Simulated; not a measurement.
**Polarity and tunnelling in TaN/SiC/NbB2**

Aim: does the conductance of TaN/SiC/NbB2 change when the barrier's polarity is reversed? The lower electrode is TaN rock salt(111), the upper one NbB2 AlB2(0001); the barrier is SiC wurtzite(0001) (whole bilayers). In the first transport cell, after relaxation, the nearest pair of electrode and barrier is Ta–C at 2.15 Å, along the normal, at the lower face and Nb–C at 2.67 Å, along the normal, at the upper one. All share a net of side 3.125 Å, which strains the lower electrode by +0.0 %, the upper one by +0.5 % and the barrier by +1.1 %, against typed lattice constants near PBE's. The first steps treat the bulk electrodes alone.

Program: an electronic-structure code. Level of theory: PBE DFT, plane waves, PAW files, in the first sound run; inputs show where later runs differ. Results are calculated unless marked as measured.

**1. The starting structure**

It takes space group Fm-3m (No. 225, cubic). The conventional cell has a = 4.420 Å, b = 4.420 Å, c = 4.420 Å, α = 90.00°, β = 90.00°, γ = 90.00°. Nearest to Ta lie 6 N at 2.21 Å. Nearest to N lie 6 Ta at 2.21 Å. Farther neighbours and most contacts between anions are not listed.

**2. The strained electrode, 6 atoms, electrode TaN rock salt(111)**

The electrode is held to the junction's net and relaxed along the normal; its spacing is used for the ideal lead layers.

File input.yaml:

```yaml
crystal:
  lattice:
    - [3.125, 0.0, 0.0]
    - [-1.5625, 2.7063293868, 0.0]
    - [0.0, 0.0, 7.6563709557]
  atoms:
    - { symbol: Ta, position: [0.0, 0.0, 0.0] }
    - { symbol: "N", position: [0.3333333333, 0.6666666667, 0.1666666667] }
    - { symbol: Ta, position: [0.6666666667, 0.3333333333, 0.3333333333] }
    - { symbol: "N", position: [0.0, 0.0, 0.5] }
    - { symbol: Ta, position: [0.3333333333, 0.6666666667, 0.6666666667] }
    - { symbol: "N", position: [0.6666666667, 0.3333333333, 0.8333333333] }
kpoints:
  mp_grid: { grid: [12, 12, 4] }
scf:
  occupations: { method: fermi_dirac, width: 0.1 }
  max_iter: 150
hamiltonian:
  xc: pbe
relax:
  f_tol: 0.01
  max_steps: 40
  cell: { fix: [a, b, angles] }
```

On the command line:

```sh
$ dft run input.yaml --threads 4 --pin off --max-ram 10240MiB --backend cpu --events-out ev --progress --plain --runs-dir out
```

Numbers of over 12 decimals in the logs are rounded to 6 here.

The log of the run:

```text
Engine: dft, aarch64-unknown-linux-gnu
Pseudopotentials: kind: paw
Pseudopotential: Ta, paw, valence charge 13, recommended cutoff 420 eV (normal), Ta.paw
Pseudopotential: N, paw, valence charge 5, recommended cutoff 420 eV (normal), N.paw
Functional definition: PBE
  parameter kappa = 0.804
  parameter beta = 0.066725
  exchange = pbe_x(kappa = kappa, mu = beta*pi^2/3)
  correlation = pbe_c(beta = beta)
Crystal: 6 atoms, lattice volume = 64.752 Å³
Basis set: ecut = 420 eV, 1249 PW (Γ), exchange–correlation on 48×48×108 points (8 copies of the dense FFT grid, shifted against one another)
Bands: 33, of which v1, the nominal top of the filled ones, is band 27 counted from 1 (26 counted from 0)
Symmetry: 36 space group operations
Space group: R-3m (ITA 166), of the structure as read, at distance tolerance 4.0e-5 Å
k-points: 69 of 576
Non-local potential: Ta, projectors of the file, l = 0: 3, l = 1: 2, l = 2: 2, l = 3: 1
Non-local potential: N, projectors of the file, l = 0: 2, l = 1: 2, l = 2: 1
PAW form: soft (Blöchl's): semilocal exchange-correlation on the pseudo side does not see the compensation charge
PAW one-centre angular grid: Ta, 590 points (default); XC on 64 Gauss nodes
PAW one-centre angular grid: N, 110 points (default); XC on 64 Gauss nodes
Initial density: superposition of atomic densities (neutral atoms: chi_scale 0, normalization atom), corrected by the library's trained network
Initial wavefunctions: pseudopotential atomic-orbital guess
Functional: x = pbe(κ = 0.804, μ = 0.219515), c = pbe(β = 0.066725)
SCF iter   1: F=—  HF=-30953.796627 eV  |F-HF|=—  |Δ(HF+E_count)|=         —  Δρ=1.76e-3  dr2=9.64e-4  ethr=1.77e-3  ⟨swp⟩=5.5  Hψ=20017  notcnv=0  defer=12
automatic band count: the SCF goes on with 39 bands, as 33 were too few: the levels above may hold too much charge
preconditioner: auto → Kerker (q_TF=auto, 2.647 Å⁻¹)  [metal: Δε(μ)=0.038 eV  Ē_g=10.864 eV  σ=0.100 eV  W_gap=0.09  n_scr=24 (ndim 8)  ℏωp=25.3 eV  f_vac=0.000  D(μ)=2.42/eV (n_scr^D=24)]
SCF iter   2: F=—  HF=-30953.796590 eV  |F-HF|=—  |Δ(HF+E_count)|=   3.73e-5  Δρ=9.58e-4  dr2=2.17e-4  ethr=1.79e-6  ⟨swp⟩=2.1  Hψ=5112  notcnv=0  defer=11
SCF iter   3: F=—  HF=-30953.796950 eV  |F-HF|=—  |Δ(HF+E_count)|=   3.60e-4  Δρ=1.79e-4  dr2=1.54e-5  ethr=4.01e-7  ⟨swp⟩=2.0  Hψ=3438  notcnv=0  defer=11
SCF iter   4: F=—  HF=-30953.796990 eV  |F-HF|=—  |Δ(HF+E_count)|=   4.01e-5  Δρ=5.21e-5  dr2=1.12e-6  ethr=2.85e-8  ⟨swp⟩=2.3  Hψ=3474  notcnv=0  defer=11
iter 5 did not close the SCF: its close was put off for the readings that it lacked (scf_convergence_deferred on its scf_iter line)
SCF iter   5: F=-30953.796990 eV  HF=-30953.796990 eV  |F-HF|=8.75e-9  |Δ(HF+E_count)|=   2.25e-7  Δρ=6.37e-6  dr2=1.29e-8  ethr=2.07e-9  ⟨swp⟩=3.0  Hψ=4741  notcnv=0  defer=11
SCF iter   6: F=-30953.796990 eV  HF=-30953.796990 eV  |F-HF|=1.75e-10  |Δ(HF+E_count)|=   1.07e-8  Δρ=1.04e-6  dr2=2.74e-10  ethr=2.39e-11  ⟨swp⟩=2.0  Hψ=7657  notcnv=0
SCF 1 converged in 6 iterations: F = -30953.796990 eV  dr2 = 2.74e-10
  greatest PAW one-centre occupation: 0.999 electrons in one spin orbital (limit 2), on the Ta atom at site 4 (counted from 0), in its partial waves of l = 0
relax step   1: F+E_penalty+E_count = -30953.79699038 eV  Δ(F+E_penalty+E_count) = +0.000e0 eV  max|allowed force component| = 9.225e-27 eV/Å  Δτ_max = 0.0000 Å  P = -0.510 GPa  Ω = 64.752 Å³  fix = [a, b, alpha, beta, gamma]  reactions: a -0.257, b -0.257 GPa  (6 SCF iters, dr2 threshold 1.00e-7 eV, accepted)
Crystal: 6 atoms, lattice volume = 64.537 Å³
Bands: 39, of which v1, the nominal top of the filled ones, is band 27 counted from 1 (26 counted from 0)
Initial density: handed on by an earlier stage of this run
Initial wavefunctions: those handed on with the density
iter 1 solved again at ethr=5.65e-7 eV; its pass at ethr=3.10e-3 eV (dr2=3.05e-4 eV) is discarded
SCF iter   1: F=—  HF=-30953.798107 eV  |F-HF|=—  |Δ(HF+E_count)|=         —  Δρ=7.00e-4  dr2=3.19e-4  ethr=5.65e-7  ⟨swp⟩=2.5  Hψ=11198  notcnv=0
preconditioner: auto → Kerker (q_TF=auto, 2.648 Å⁻¹)  [metal: Δε(μ)=0.031 eV  Ē_g=10.907 eV  σ=0.100 eV  W_gap=0.08  n_scr=24 (ndim 8)  ℏωp=25.3 eV  f_vac=0.000  D(μ)=2.40/eV (n_scr^D=24)]
SCF iter   2: F=—  HF=-30953.798096 eV  |F-HF|=—  |Δ(HF+E_count)|=   1.11e-5  Δρ=3.39e-4  dr2=8.31e-5  ethr=5.65e-7  ⟨swp⟩=1.6  Hψ=2750  notcnv=0
SCF iter   3: F=—  HF=-30953.798069 eV  |F-HF|=—  |Δ(HF+E_count)|=   2.66e-5  Δρ=6.69e-5  dr2=3.70e-6  ethr=1.54e-7  ⟨swp⟩=2.5  Hψ=3419  notcnv=0
iter 4 did not close the SCF: its close was put off for the readings that it lacked (scf_convergence_deferred on its scf_iter line)
SCF iter   4: F=-30953.798068 eV  HF=-30953.798068 eV  |F-HF|=3.60e-8  |Δ(HF+E_count)|=   1.06e-6  Δρ=1.60e-5  dr2=9.88e-8  ethr=6.84e-9  ⟨swp⟩=2.5  Hψ=3903  notcnv=0
iter 5 did not close the SCF: its close was put off for the readings that it lacked (scf_convergence_deferred on its scf_iter line)
SCF iter   5: F=-30953.798068 eV  HF=-30953.798068 eV  |F-HF|=1.09e-10  |Δ(HF+E_count)|=   4.37e-9  Δρ=1.94e-6  dr2=1.57e-9  ethr=1.83e-10  ⟨swp⟩=2.2  Hψ=3625  notcnv=0
SCF iter   6: F=-30953.798068 eV  HF=-30953.798068 eV  |F-HF|=1.09e-11  |Δ(HF+E_count)|=  2.87e-10  Δρ=2.02e-7  dr2=2.10e-11  ethr=2.91e-12  ⟨swp⟩=1.0  Hψ=6755  notcnv=0
SCF 2 converged in 6 iterations: F = -30953.798068 eV  dr2 = 2.10e-11
relax step   2: F+E_penalty+E_count = -30953.79806828 eV  Δ(F+E_penalty+E_count) = -1.078e-3 eV  max|allowed force component| = 5.693e-27 eV/Å  Δτ_max = 0.0000 Å  P = +0.596 GPa  Ω = 64.537 Å³  energy of the carried Pulay correction = +6.702e-4 eV  fix = [a, b, alpha, beta, gamma]  reactions: a +0.687, b +0.687 GPa  (6 SCF iters, dr2 threshold 6.00e-7 eV, accepted)
Crystal: 6 atoms, lattice volume = 64.600 Å³
iter 1 solved again at ethr=4.87e-8 eV; its pass at ethr=3.10e-3 eV (dr2=2.63e-5 eV) is discarded
SCF iter   1: F=—  HF=-30953.797909 eV  |F-HF|=—  |Δ(HF+E_count)|=         —  Δρ=2.04e-4  dr2=2.73e-5  ethr=4.87e-8  ⟨swp⟩=2.5  Hψ=10861  notcnv=0
preconditioner: auto → Kerker (q_TF=auto, 2.648 Å⁻¹)  [metal: Δε(μ)=0.028 eV  Ē_g=10.895 eV  σ=0.100 eV  W_gap=0.07  n_scr=24 (ndim 8)  ℏωp=25.3 eV  f_vac=0.000  D(μ)=2.40/eV (n_scr^D=24)]
SCF iter   2: F=—  HF=-30953.797956 eV  |F-HF|=—  |Δ(HF+E_count)|=   4.72e-5  Δρ=9.88e-5  dr2=7.07e-6  ethr=4.87e-8  ⟨swp⟩=1.6  Hψ=2765  notcnv=0
iter 3 did not close the SCF: its close was put off for the readings that it lacked (scf_convergence_deferred on its scf_iter line)
SCF iter   3: F=-30953.797954 eV  HF=-30953.797954 eV  |F-HF|=1.68e-7  |Δ(HF+E_count)|=   2.26e-6  Δρ=1.96e-5  dr2=3.18e-7  ethr=1.31e-8  ⟨swp⟩=2.4  Hψ=3395  notcnv=0
iter 4 did not close the SCF: its close was put off for the readings that it lacked (scf_convergence_deferred on its scf_iter line)
SCF iter   4: F=-30953.797954 eV  HF=-30953.797954 eV  |F-HF|=3.02e-9  |Δ(HF+E_count)|=   9.26e-8  Δρ=4.64e-6  dr2=8.37e-9  ethr=5.88e-10  ⟨swp⟩=2.4  Hψ=3870  notcnv=0
iter 5 did not close the SCF: its close was put off for the readings that it lacked (scf_convergence_deferred on its scf_iter line)
SCF iter   5: F=-30953.797954 eV  HF=-30953.797954 eV  |F-HF|=1.82e-11  |Δ(HF+E_count)|=  4.69e-10  Δρ=5.61e-7  dr2=1.32e-10  ethr=1.55e-11  ⟨swp⟩=2.2  Hψ=3649  notcnv=0
SCF iter   6: F=-30953.797954 eV  HF=-30953.797954 eV  |F-HF|=1.09e-11  |Δ(HF+E_count)|=  2.18e-11  Δρ=5.75e-8  dr2=1.53e-12  ethr=1.00e-12  ⟨swp⟩=1.0  Hψ=5662  notcnv=0
SCF 3 converged in 6 iterations: F = -30953.797954 eV  dr2 = 1.53e-12
relax step   3: F+E_penalty+E_count = -30953.79795373 eV  Δ(F+E_penalty+E_count) = +1.146e-4 eV  max|allowed force component| = 1.375e-26 eV/Å  Δτ_max = 0.0000 Å  P = +0.273 GPa  Ω = 64.600 Å³  energy of the carried Pulay correction = +4.756e-4 eV  fix = [a, b, alpha, beta, gamma]  reactions: a +0.412, b +0.412 GPa  (6 SCF iters, dr2 threshold 4.32e-7 eV, accepted)
Initial wavefunctions: pseudopotential atomic-orbital guess (no wavefunctions were taken with the density)
iter 1 solved again at ethr=4.61e-8 eV; its pass at ethr=3.10e-3 eV (dr2=2.49e-5 eV) is discarded
SCF iter   1: F=—  HF=-30953.797525 eV  |F-HF|=—  |Δ(HF+E_count)|=         —  Δρ=1.38e-5  dr2=1.59e-8  ethr=4.61e-8  ⟨swp⟩=3.2  Hψ=17507  notcnv=0
preconditioner: auto → Kerker (q_TF=auto, 2.648 Å⁻¹)  [metal: Δε(μ)=0.027 eV  Ē_g=10.896 eV  σ=0.100 eV  W_gap=0.07  n_scr=24 (ndim 8)  ℏωp=25.3 eV  f_vac=0.000  D(μ)=2.40/eV (n_scr^D=24)]
SCF iter   2: F=—  HF=-30953.797576 eV  |F-HF|=—  |Δ(HF+E_count)|=   5.12e-5  Δρ=7.55e-6  dr2=4.06e-9  ethr=2.94e-11  ⟨swp⟩=2.3  Hψ=4689  notcnv=0
SCF iter   3: F=—  HF=-30953.797576 eV  |F-HF|=—  |Δ(HF+E_count)|=   1.36e-8  Δρ=6.51e-7  dr2=1.05e-10  ethr=7.51e-12  ⟨swp⟩=2.0  Hψ=3730  notcnv=0
iter 4 did not close the SCF: its close was put off for the readings that it lacked (scf_convergence_deferred on its scf_iter line)
SCF iter   4: F=-30953.797576 eV  HF=-30953.797576 eV  |F-HF|=7.28e-12  |Δ(HF+E_count)|=  5.46e-11  Δρ=1.47e-7  dr2=2.88e-12  ethr=1.00e-12  ⟨swp⟩=1.0  Hψ=2691  notcnv=0
iter 5 did not close the SCF: its close was put off for the readings that it lacked (scf_convergence_deferred on its scf_iter line)
SCF iter   5: F=-30953.797576 eV  HF=-30953.797576 eV  |F-HF|=7.28e-12  |Δ(HF+E_count)|=  7.28e-12  Δρ=2.34e-8  dr2=2.27e-13  ethr=1.00e-12  ⟨swp⟩=1.0  Hψ=2691  notcnv=0
iter 6 did not close the SCF: its close was put off for the readings that it lacked (scf_convergence_deferred on its scf_iter line)
SCF iter   6: F=-30953.797576 eV  HF=-30953.797576 eV  |F-HF|=1.09e-11  |Δ(HF+E_count)|=    0.00e0  Δρ=5.90e-9  dr2=2.00e-14  ethr=1.00e-12  ⟨swp⟩=1.0  Hψ=2691  notcnv=0
iter 7 did not close the SCF: its close was put off for the readings that it lacked (scf_convergence_deferred on its scf_iter line)
SCF iter   7: F=-30953.797576 eV  HF=-30953.797576 eV  |F-HF|=3.64e-12  |Δ(HF+E_count)|=  3.64e-12  Δρ=2.52e-9  dr2=2.31e-15  ethr=1.00e-12  ⟨swp⟩=1.0  Hψ=2691  notcnv=0
SCF iter   8: F=-30953.797576 eV  HF=-30953.797576 eV  |F-HF|=2.18e-11  |Δ(HF+E_count)|=  7.28e-12  Δρ=3.58e-10  dr2=7.08e-17  ethr=1.00e-12  ⟨swp⟩=1.0  Hψ=5660  notcnv=0
SCF 4 converged in 8 iterations: F = -30953.797576 eV  dr2 = 7.08e-17
relax step   4: F+E_penalty+E_count = -30953.79757632 eV  Δ(F+E_penalty+E_count) = +3.774e-4 eV  max|allowed force component| = 5.363e-28 eV/Å  Δτ_max = 0.0000 Å  P = +0.262 GPa  Ω = 64.600 Å³  fix = [a, b, alpha, beta, gamma]  reactions: a +0.406, b +0.406 GPa  stress off target by 2.43e-2 GPa on what of the cell is left free  SCF on the basis re-selected at this cell (its energy is not comparable with the rows above)  (8 SCF iters)
basis re-selected at this cell: Δ(F+E_penalty+E_count) = +3.774e-4 eV, ΔP = -0.011 GPa vs the last step (what re-selecting the basis moved, of the pressure what is left beyond the Pulay correction that the steps carried, after the strain that the cell walked since its last selection, with what the two solves' SCF thresholds leave and, on support functions, any second-order correction that the steps lacked; it is no m [...]
SCF converged after 8 iterations
Free energy (F): -30953.797576 eV
Harris-Foulkes:  -30953.797576 eV  (|F-HF|=2.18e-11)
Internal energy: -30953.717320 eV  (E = F + TS)
E sigma→0 (E₀):  -30953.757448 eV
Entropy (-TS):   -0.080257 eV (-13.376 meV/atom)
Fermi energy:    21.404148 eV
--- Per-component energies (eV) ---
  E_band       = -146.753419
  E_kinetic    = 1501.407392
  E_local      = -1775.215389  (includes V_loc(G=0)·N_el)
  E_nonlocal   = 179.489284
  E_hartree    = 596.340433
  E_xc         = -839.914233
  E_vxc        = -847.326766  (∫ρ·V_xc dr)
  E_paw        = -25572.698512  (= ΣΔE_a)
  E_vpaw       = -397.789273  (= ΣTr[D̂ρ^β])
  E_aug_tail   = 0.000466  (compensation charges beyond the density's cutoff)
  E_ewald      = -5043.126762
  E_smearing   = -0.080257  (= −TS)
  E_closure    = -0.000000  (closes the sum)
  Σ components = -30953.797576   (vs F -30953.797576, Δ=0.00e0)
--- Forces (eV/Å), atoms counted from 1 ---
  atom   1  Ta     0.00000000    -0.00000000     0.00000000
  atom   2  N      0.00000000     0.00000000     0.00000000
  atom   3  Ta     0.00000000     0.00000000     0.00000000
  atom   4  N      0.00000000     0.00000000     0.00000000
  atom   5  Ta     0.00000000    -0.00000000     0.00000000
  atom   6  N      0.00000000    -0.00000000     0.00000000
  max |Σ_I F_I| component: 6.23e-28 eV/Å
--- Stress (GPa, compression-positive) ---
        0.405565      -0.000000       0.000000
        0.000000       0.405565      -0.000000
        0.000000      -0.000000      -0.024333
  P = ⅓ Tr σ = 0.2623 GPa (2.623 kbar)
--- Relaxed structure (3 steps of the walk, 3 accepted, 1 SCFs on fresh bases) ---
  F+E_penalty+E_count = -30953.79757632 eV   max|allowed force component| = 5.363e-28 eV/Å   (the final SCF, on the basis selected at the relaxed cell)
  cell:  # Å, volume = 64.5995 Å³
    - [3.125000, 0, 0]
    - [-1.562500, 2.706329, 0]
    - [0, 0, 7.638333]
  atoms:
    - { symbol: Ta, position: [0, 0, 0] }
    - { symbol: N, position: [0.333333, 0.666667, 0.166667] }
    - { symbol: Ta, position: [0.666667, 0.333333, 0.333333] }
    - { symbol: N, position: [0, 0, 0.500000] }
    - { symbol: Ta, position: [0.333333, 0.666667, 0.666667] }
    - { symbol: N, position: [0.666667, 0.333333, 0.833333] }
```

Run time: 7.6 s. Hardware: 4 threads of Arm Neoverse V2, shared host; peak memory 0.48 GiB.

Step by step:

```
step  energy less that of the first step (eV)  largest force component (eV/Å)  pressure (GPa)  volume (Å³)
   1                                   0.0000                          0.0000           -0.51        64.75
   2                                  -0.0011                          0.0000            0.60        64.54
   3                                  -0.0010                          0.0000            0.27        64.60
  4*                                  -0.0006                          0.0000            0.26        64.60
```

Relaxation steps marked * repeat the geometry before them on a plane-wave basis chosen anew for their cell, so energy and pressure can jump there.

The run keeps the 36 symmetry operations that it works with, so distortions that break them were not tested.

```
     cell as run  before  after  change
           a (Å)   3.125  3.125  -0.0 %
           b (Å)   3.125  3.125  -0.0 %
           c (Å)   7.656  7.638  -0.2 %
volume (Å³/atom)   10.79  10.77  -0.2 %
```

Final coordinates:

```xyz
6
Lattice="3.1250 0.0000 0.0000 -1.5625 2.7063 0.0000 0.0000 0.0000 7.6383" Properties=species:S:1:pos:R:3 pbc="T T T"
Ta    0.0000    0.0000    0.0000
N     0.0000    1.8042    1.2731
Ta    1.5625    0.9021    2.5461
N     0.0000    0.0000    3.8192
Ta    0.0000    1.8042    5.0922
N     1.5625    0.9021    6.3653
```

This step gave:

| Quantity | Value |
| --- | --- |
| free energy | -30953.7976 eV |
| Fermi energy | 21.40 eV |
| pressure | 0.2623 GPa |

The cell shrank by 0.2 % in volume.

(Part 1 of 6 ends here.)

[Logs are printed without paths, hosts, clocks, repeated set-up lines and the standing remarks that a program may print on its own settings, such as how far it seeks lower states.]

[Hosts, paths, dates, database ids (printed as entryN), source tags and the programs' standing remarks are cut or masked in the printed files.]
